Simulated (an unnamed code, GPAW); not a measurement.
# 1T-HfS2 bilayer, AB in an electric field, part 2 of 2

Aim: the dipole that a field along the normal induces in 1T-HfS2 bilayer, AB.

GPAW 26.7.0 and the unnamed code; unnamed-code plane waves; layer without images along its normal, relaxation of atoms and in-plane cell, with D3(BJ) dispersion (the session's first sound run).

So far. Step 2 (Relaxation): The relaxation lowered the energy of the cell by 0.600 eV.

### 3. Plane waves, PBE

With the geometry fixed, the planar mean of the potential gives the vacuum level on each side.

This step: GPAW, PAW setups; slab in vacuum (GPAW 26.7.0).

The cell differs from the one that the last finished run ended in (c 42.649 → 22.834 Å).

run.py reads:

```python
import json
import numpy as np
from ase import Atoms
from gpaw import GPAW, PW

slab = Atoms(
    ['S', 'Hf', 'S', 'S', 'Hf', 'S'],
    positions=[
        [1.80748, 1.04355, 7.00000],
        [-0.00000, 0.00000, 8.45610],
        [0.00000, 2.08710, 9.90875],
        [-0.00000, -0.00000, 12.92510],
        [0.00000, 2.08710, 14.37775],
        [1.80748, 1.04355, 15.83385]],
    cell=[[3.61496, -0.0, 0.0], [-1.80748, 3.13065, 0.0], [0.0, 0.0, 22.8339]],
    pbc=[True, True, False])

slab.calc = GPAW(mode=PW(400), xc='PBE', kpts={'size': (9, 9, 1), 'gamma': True},
                 occupations={'name': 'fermi-dirac', 'width': 0.05}, nbands='140%',
                 convergence={'density': 1e-05}, maxiter=200,
                 poissonsolver={'dipolelayer': 'xy'},
                 symmetry={'tolerance': 1e-3}, txt='slab.txt')
result = {}
energy = slab.get_potential_energy()
fermi = slab.calc.get_fermi_level()
v = slab.calc.get_electrostatic_potential().mean((0, 1)) - fermi
n = slab.calc.get_pseudo_density().mean((0, 1))
L = slab.cell[2, 2]
z = np.arange(len(v)) * L / len(v)
low, high = slab.positions[:, 2].min(), slab.positions[:, 2].max()
below, above = np.interp([low - 4.8, high + 4.8], z, v)
slopes = [np.interp(x, z, np.gradient(v, z)) for x in (low - 4.8, high + 4.8)]
eps = np.array([[slab.calc.get_eigenvalues(k, s) for k in range(len(slab.calc.get_ibz_k_points()))]
                for s in range(slab.calc.get_number_of_spins())]) - fermi
top, bottom = eps[eps < 0].max(), eps[eps > 0].min()
dipole = slab.get_dipole_moment()[2]
print(f'energy {energy:.4f} eV, Fermi level {fermi:.4f} eV, dipole {dipole:.5f} e A')
print(f'potential 4.8 A off the faces, from the Fermi level: lower {below:.4f} eV, upper {above:.4f} eV')
print(f'slope of the potential there: lower {slopes[0]:.5f}, upper {slopes[1]:.5f} eV/A')
print(f'nearest levels on the mesh: {top:.4f} and {bottom:.4f} eV')
print('magnetic moment', round(slab.get_magnetic_moment(), 3))
result.update(energy=energy, fermi=fermi, dipole=dipole, below=below, above=above, slopes=slopes, edges=[top, bottom],
              z=z.tolist(), v=v.tolist(), n=n.tolist(), positions=slab.positions.tolist(),
              forces=slab.get_forces(apply_constraint=False).tolist(), moments=slab.get_magnetic_moments().tolist())
json.dump(result, open('result.json', 'w'))
```

Started as:

```
OMP_NUM_THREADS=1 OPENBLAS_NUM_THREADS=2 python run.py
```

Output:

```text
energy -40.7718 eV, Fermi level 0.1810 eV, dipole -0.00018 e A
potential 4.8 A off the faces, from the Fermi level: lower 5.8140 eV, upper 5.8140 eV
slope of the potential there: lower -0.00002, upper 0.00002 eV/A
nearest levels on the mesh: -0.5192 and 0.5642 eV
magnetic moment 0.0
```

Numbers from this step:

```
dipole along the normal                    : -1.80e-4 e·Å
levels nearest the Fermi level on the mesh : -0.5192, 0.5642 eV from the Fermi level
upper work function                        : 5.814 eV
lower work function                        : 5.814 eV
upper ionisation energy                    : 6.333 eV
```

The electrostatic potential energy of an electron (without an applied field's), less the Fermi level, planar mean oscillates, so the rows of the table below give means over windows of 1 Å about each position, cut where the curve ends. Its maxima inside the range that stand out by 2 % of the span (Å: eV): 7.6: -6.26, 9.3: -6.34, 11.4: 5.11, 13.5: -6.34, 15.2: -6.26. Its minima: 7.0: -13.8, 8.5: -17.7, 9.9: -13.8, 12.9: -13.8, 14.4: -17.7, 15.9: -13.8.

Electrostatic potential energy of an electron (without an applied field's), less the Fermi level, planar mean against z; means over each step:

```csv
z (Å),"electrostatic potential energy of an electron (without an applied field's), less the Fermi level, planar mean (eV)"
0,5.81
1,5.81
2,5.81
3,5.81
4,5.81
5,5.71
6,3.30
7,-9.60
8,-11.3
9,-10.5
10,-9.09
11,3.75
12,2.56
13,-9.93
14,-12.2
15,-9.81
16,-8.37
17,4.32
18,5.75
19,5.81
20,5.81
21,5.81
22,5.81
```

Table of pseudo valence density, planar mean by z:

```csv
z (Å),"pseudo valence density, planar mean (e/Å³)"
0.00,0
0.63,0
1.27,0
1.90,0
2.54,1.8e-6
2.96,6.5e-6
3.59,4.6e-5
4.23,3.4e-4
4.86,0.00252
5.50,0.0195
6.13,0.134
6.77,0.341
7.40,0.419
8.03,0.585
8.46,0.938
9.09,0.450
9.73,0.385
10.36,0.308
10.99,0.0772
11.63,0.0475
12.26,0.220
12.90,0.328
13.53,0.416
14.17,0.811
14.59,0.812
15.22,0.415
15.86,0.328
16.49,0.221
17.13,0.0383
17.76,0.00498
18.39,6.6e-4
19.03,9.0e-5
19.66,1.3e-5
20.09,3.5e-6
20.72,0
21.35,0
21.99,0
22.62,0
```

Force by atom:

```csv
atom,x (eV/Å),y (eV/Å),z (eV/Å),size
S1,0.000,0.000,-0.115,0.115
Hf2,0.000,0.000,-0.071,0.071
S3,0.000,0.000,0.004,0.004
S4,0.000,0.000,-0.004,0.004
Hf5,0.000,0.000,0.071,0.071
S6,0.000,0.000,0.115,0.115
```

The layer is gapped, so the Fermi level lies somewhere inside the gap, set by smearing and numerics, and these work functions are no property of the material; the band edges below the vacuum level are. The potential is flat to 2.0e-5 eV/Å where it is read, so the vacuum is wide enough. The geometry is the other program's minimum (found with a dispersion term); here the largest force on a free atom is 0.11 eV/Å.

### 4. Field on

A uniform field along the normal polarises the slab; the atoms stay fixed, so this is the electronic response alone.

run.py, as its differences from that of step 3:

```diff
@@ -4,2 +4,3 @@
 from gpaw import GPAW, PW
+from gpaw.external import ConstantElectricField
 
@@ -21,2 +22,3 @@
                  poissonsolver={'dipolelayer': 'xy'},
+                 external=ConstantElectricField(-0.2, [0, 0, 1]),
                  symmetry={'tolerance': 1e-3}, txt='slab.txt')
```

Output:

```text
energy -40.7837 eV, Fermi level 0.1957 eV, dipole -0.11857 e A
potential 4.8 A off the faces, from the Fermi level: lower 4.8524 eV, upper 6.7484 eV
slope of the potential there: lower 0.00002, upper 0.00007 eV/A
nearest levels on the mesh: -0.4486 and 0.5041 eV
magnetic moment 0.0
```

This step gave:

| Quantity | Value |
| --- | --- |
| dipole along the normal | -0.1186 e·Å |
| levels nearest the Fermi level on the mesh | -0.4486, 0.5041 eV from the Fermi level |
| potential below the slab, the applied field's own ramp left out | 4.852 eV from the Fermi level |
| potential above the slab, the applied field's own ramp left out | 6.748 eV from the Fermi level |

The electrostatic potential energy of an electron (without an applied field's), less the Fermi level, planar mean oscillates, so the rows of the table below give means over windows of 1 Å about each position, cut where the curve ends. Its maxima inside the range that stand out by 2 % of the span (Å: eV): 7.6: -6.91, 9.3: -6.67, 11.4: 5.10, 13.5: -6.03, 15.2: -5.64, 20.8: 6.75. Its minima: 7.0: -14.6, 8.5: -18.2, 9.8: -14.0, 12.9: -13.6, 14.4: -17.2, 15.9: -13.1.

Table of electrostatic potential energy of an electron (without an applied field's), less the Fermi level, planar mean by z; means over each step:

```csv
z (Å),"electrostatic potential energy of an electron (without an applied field's), less the Fermi level, planar mean (eV)"
0,5.21
1,4.85
2,4.85
3,4.85
4,4.85
5,4.75
6,2.39
7,-10.4
8,-11.9
9,-10.9
10,-9.29
11,3.69
12,2.61
13,-9.73
14,-11.8
15,-9.23
16,-7.61
17,5.21
18,6.68
19,6.75
20,6.75
21,6.75
22,6.74
```

Force by atom:

```csv
atom,x (eV/Å),y (eV/Å),z (eV/Å),size
S1,0.000,0.000,-0.075,0.075
Hf2,0.000,0.000,-0.151,0.151
S3,0.000,0.000,0.044,0.044
S4,0.000,0.000,0.034,0.034
Hf5,0.000,0.000,-0.009,0.009
S6,0.000,0.000,0.157,0.157
```

The dipole is now -0.119 e Å, against -1.8e-4 in the run without a field.

### 5. In a field

run.py, as its differences from that of step 4:

```diff
@@ -22,3 +22,3 @@
                  poissonsolver={'dipolelayer': 'xy'},
-                 external=ConstantElectricField(-0.2, [0, 0, 1]),
+                 external=ConstantElectricField(-0.1, [0, 0, 1]),
                  symmetry={'tolerance': 1e-3}, txt='slab.txt')
```

Output:

```text
energy -40.7748 eV, Fermi level 0.1871 eV, dipole -0.05927 e A
potential 4.8 A off the faces, from the Fermi level: lower 5.3343 eV, upper 6.2821 eV
slope of the potential there: lower 0.00000, upper 0.00004 eV/A
nearest levels on the mesh: -0.4929 and 0.5455 eV
magnetic moment 0.0
```

Numbers from this step:

| Property | Result |
| --- | --- |
| dipole along the normal | -0.05927 e·Å |
| levels nearest the Fermi level on the mesh | -0.4929, 0.5455 eV from the Fermi level |
| potential below the slab, the applied field's own ramp left out | 5.334 eV from the Fermi level |
| potential above the slab, the applied field's own ramp left out | 6.282 eV from the Fermi level |

The electrostatic potential energy of an electron (without an applied field's), less the Fermi level, planar mean by z:

z (Å), electrostatic potential energy of an electron (without an applied field's), less the Fermi level, planar mean (eV) and a bar from the least value:
```
      0.0        5.8 #############################
      0.5        5.3 #############################
      1.0        5.3 #############################
      1.5        5.3 #############################
      2.0        5.3 #############################
      2.5        5.3 #############################
      3.0        5.3 #############################
      3.5        5.3 #############################
      4.0        5.3 #############################
      4.5        5.3 #############################
      5.0        5.3 #############################
      5.5        5.0 ############################
      6.0        3.6 ###########################
      6.5       -2.5 ###################
      7.0      -14.2 ####
      7.5       -7.1 #############
      8.0      -11.0 ########
      8.5      -17.7 
      9.0       -9.3 ###########
      9.5       -8.1 ############
     10.0      -12.9 ######
     10.5       -0.4 ######################
     11.0        4.4 ############################
     11.5        5.1 ############################
     12.0        3.6 ###########################
     12.5       -3.8 #################
     13.0      -13.7 #####
     13.5       -6.3 ##############
     14.0      -12.2 #######
     14.5      -16.7 #
     15.0       -7.5 #############
     15.5       -8.9 ###########
     16.0      -10.8 #########
     16.5        1.4 ########################
     17.0        5.2 #############################
     17.5        6.1 ##############################
     18.0        6.2 ##############################
     18.5        6.3 ##############################
     19.0        6.3 ##############################
     19.5        6.3 ##############################
     20.0        6.3 ##############################
     20.5        6.3 ##############################
     21.0        6.3 ##############################
     21.5        6.3 ##############################
     22.0        6.3 ##############################
     22.5        6.2 ##############################
```

Force by atom:

```csv
atom,x (eV/Å),y (eV/Å),z (eV/Å),size
S1,0.000,0.000,-0.095,0.095
Hf2,0.000,0.000,-0.111,0.111
S3,0.000,0.000,0.024,0.024
S4,0.000,0.000,0.016,0.016
Hf5,0.000,0.000,0.031,0.031
S6,0.000,0.000,0.136,0.136
```

The dipole is now -0.0593 e Å, against -1.8e-4 in the run without a field.

### 6. Field on

run.py, as its differences from that of step 5:

```diff
@@ -22,3 +22,3 @@
                  poissonsolver={'dipolelayer': 'xy'},
-                 external=ConstantElectricField(-0.1, [0, 0, 1]),
+                 external=ConstantElectricField(-0.05, [0, 0, 1]),
                  symmetry={'tolerance': 1e-3}, txt='slab.txt')
```

Output:

```text
energy -40.7726 eV, Fermi level 0.1829 eV, dipole -0.02963 e A
potential 4.8 A off the faces, from the Fermi level: lower 5.5753 eV, upper 6.0492 eV
slope of the potential there: lower -0.00001, upper 0.00003 eV/A
nearest levels on the mesh: -0.5107 and 0.5591 eV
magnetic moment 0.0
```

The electrostatic potential energy of an electron (without an applied field's), less the Fermi level, planar mean by z:

```csv
z (Å),"electrostatic potential energy of an electron (without an applied field's), less the Fermi level, planar mean (eV)"
0.0,5.81
0.5,5.58
1.0,5.58
1.5,5.58
2.0,5.58
2.5,5.58
3.0,5.58
3.5,5.57
4.0,5.57
4.5,5.56
5.0,5.51
5.5,5.23
6.0,3.86
6.5,-2.29
7.0,-14.0
7.5,-6.97
8.0,-10.9
8.5,-17.6
9.0,-9.16
9.5,-8.05
10.0,-12.8
10.5,-0.345
11.0,4.40
11.5,5.08
12.0,3.54
12.5,-3.86
13.0,-13.7
13.5,-6.41
14.0,-12.3
14.5,-16.8
15.0,-7.64
15.5,-9.05
16.0,-10.9
16.5,1.19
17.0,5.02
17.5,5.84
18.0,6.01
18.5,6.04
19.0,6.05
19.5,6.05
20.0,6.05
20.5,6.05
21.0,6.05
21.5,6.05
22.0,6.05
22.5,6.01
```

### 7. In a field

run.py, as its differences from that of step 6:

```diff
@@ -22,3 +22,3 @@
                  poissonsolver={'dipolelayer': 'xy'},
-                 external=ConstantElectricField(-0.05, [0, 0, 1]),
+                 external=ConstantElectricField(0.05, [0, 0, 1]),
                  symmetry={'tolerance': 1e-3}, txt='slab.txt')
```

Output:

```text
energy -40.7726 eV, Fermi level 0.1829 eV, dipole 0.02963 e A
potential 4.8 A off the faces, from the Fermi level: lower 6.0492 eV, upper 5.5753 eV
slope of the potential there: lower -0.00003, upper 0.00001 eV/A
nearest levels on the mesh: -0.5107 and 0.5591 eV
magnetic moment 0.0
```

### 8. In a field

run.py, as its differences from that of step 7:

```diff
@@ -22,3 +22,3 @@
                  poissonsolver={'dipolelayer': 'xy'},
-                 external=ConstantElectricField(0.05, [0, 0, 1]),
+                 external=ConstantElectricField(0.1, [0, 0, 1]),
                  symmetry={'tolerance': 1e-3}, txt='slab.txt')
```

Output:

```text
energy -40.7748 eV, Fermi level 0.1871 eV, dipole 0.05927 e A
potential 4.8 A off the faces, from the Fermi level: lower 6.2821 eV, upper 5.3344 eV
slope of the potential there: lower -0.00004, upper -0.00000 eV/A
nearest levels on the mesh: -0.4929 and 0.5455 eV
magnetic moment 0.0
```

The electrostatic potential energy of an electron (without an applied field's), less the Fermi level, planar mean by z:

```csv
z (Å),"electrostatic potential energy of an electron (without an applied field's), less the Fermi level, planar mean (eV)"
0.0,5.81
0.5,6.28
1.0,6.28
1.5,6.28
2.0,6.28
2.5,6.28
3.0,6.28
3.5,6.28
4.0,6.28
4.5,6.27
5.0,6.21
5.5,5.93
6.0,4.53
6.5,-1.67
7.0,-13.4
7.5,-6.49
8.0,-10.4
8.5,-17.2
9.0,-8.88
9.5,-7.84
10.0,-12.7
10.5,-0.273
11.0,4.42
11.5,5.07
12.0,3.50
12.5,-3.96
13.0,-13.9
13.5,-6.65
14.0,-12.6
14.5,-17.2
15.0,-8.09
15.5,-9.57
16.0,-11.5
16.5,0.539
17.0,4.34
17.5,5.13
18.0,5.29
18.5,5.33
19.0,5.33
19.5,5.33
20.0,5.33
20.5,5.33
21.0,5.33
21.5,5.33
22.0,5.33
22.5,5.40
```

The dipole is now 0.0593 e Å, against -1.8e-4 in the run without a field.

### 9. In a field

run.py, as its differences from that of step 8:

```diff
@@ -22,3 +22,3 @@
                  poissonsolver={'dipolelayer': 'xy'},
-                 external=ConstantElectricField(0.1, [0, 0, 1]),
+                 external=ConstantElectricField(0.2, [0, 0, 1]),
                  symmetry={'tolerance': 1e-3}, txt='slab.txt')
```

Output:

```text
energy -40.7837 eV, Fermi level 0.1957 eV, dipole 0.11857 e A
potential 4.8 A off the faces, from the Fermi level: lower 6.7484 eV, upper 4.8524 eV
slope of the potential there: lower -0.00007, upper -0.00002 eV/A
nearest levels on the mesh: -0.4486 and 0.5041 eV
magnetic moment 0.0
```

The dipole is now 0.119 e Å, against -1.8e-4 in the run without a field.

### 10. Field on

run.py, as its differences from that of step 9:

```diff
@@ -22,3 +22,3 @@
                  poissonsolver={'dipolelayer': 'xy'},
-                 external=ConstantElectricField(0.2, [0, 0, 1]),
+                 external=ConstantElectricField(0.3, [0, 0, 1]),
                  symmetry={'tolerance': 1e-3}, txt='slab.txt')
```

Output:

```text
energy -40.7985 eV, Fermi level 0.2010 eV, dipole 0.17793 e A
potential 4.8 A off the faces, from the Fermi level: lower 7.2190 eV, upper 4.3737 eV
slope of the potential there: lower -0.00010, upper -0.00004 eV/A
nearest levels on the mesh: -0.3988 and 0.4547 eV
magnetic moment 0.0
```

The dipole is now 0.178 e Å, against -1.8e-4 in the run without a field.

### 11. The series

The members are put on one axis.

This step: induced dipole against applied field (GPAW 26.7.0).

Table of dipole along the normal by field:

```csv
field (V/Å),dipole along the normal (e·Å)
-0.200,-0.119
-0.100,-0.0593
-0.050,-0.0296
0.000,-1.8e-4
0.050,0.0296
0.100,0.0593
0.200,0.119
0.300,0.178
```

### 12. Summary of results

```
work function, both faces (Fermi level placed in the gap by the smearing)        : 5.81 eV
ionisation energy from the upper face (highest filled level on the mesh)         : 6.33 eV
electron affinity from the upper face (lowest empty Kohn-Sham level on the mesh) : 5.25 eV
dipole along the normal                                                          : -1.8e-4 e Å, near the numerical noise
induced dipole per field                                                         : 0.593 e Å per V/Å
out-of-plane polarisability per area, α/(ε0 A)                                   : 9.48 Å
```

The field induces 0.593 e Å per V/Å, a polarisable thickness α/(ε0 A) of 9.48 Å beside 8.83 Å between the outermost nuclei. A perfect conductor would give the distance between its two image planes; a dielectric of thickness t gives t(1 - 1/ε). The levels nearest the Fermi level on the mesh lie 1.08 eV apart, so the slab is gapped there: the smearing puts the Fermi level inside the gap, and from either face the ionisation energy is the work function plus 0.52 eV. Both are Kohn-Sham levels on the mesh, and semilocal gaps are too small, so the affinity tends to come out too large and the ionisation energy too small. The induced dipole is linear in the field over this range. The layers' spacing was relaxed with a D3(BJ) dispersion term, which the later single points do not need. With elements this heavy, spin-orbit coupling can move band edges by tenths of an eV. The layer's cell and atoms come from the relaxation; spin-orbit coupling and temperature are left out.

[Logs are printed without paths, hosts, clocks, repeated set-up lines and the standing remarks that a program may print on its own settings, such as how far it seeks lower states.]

[Hosts, paths, dates, database ids (printed as entryN), source tags and the programs' standing remarks are cut or masked in the printed files.]
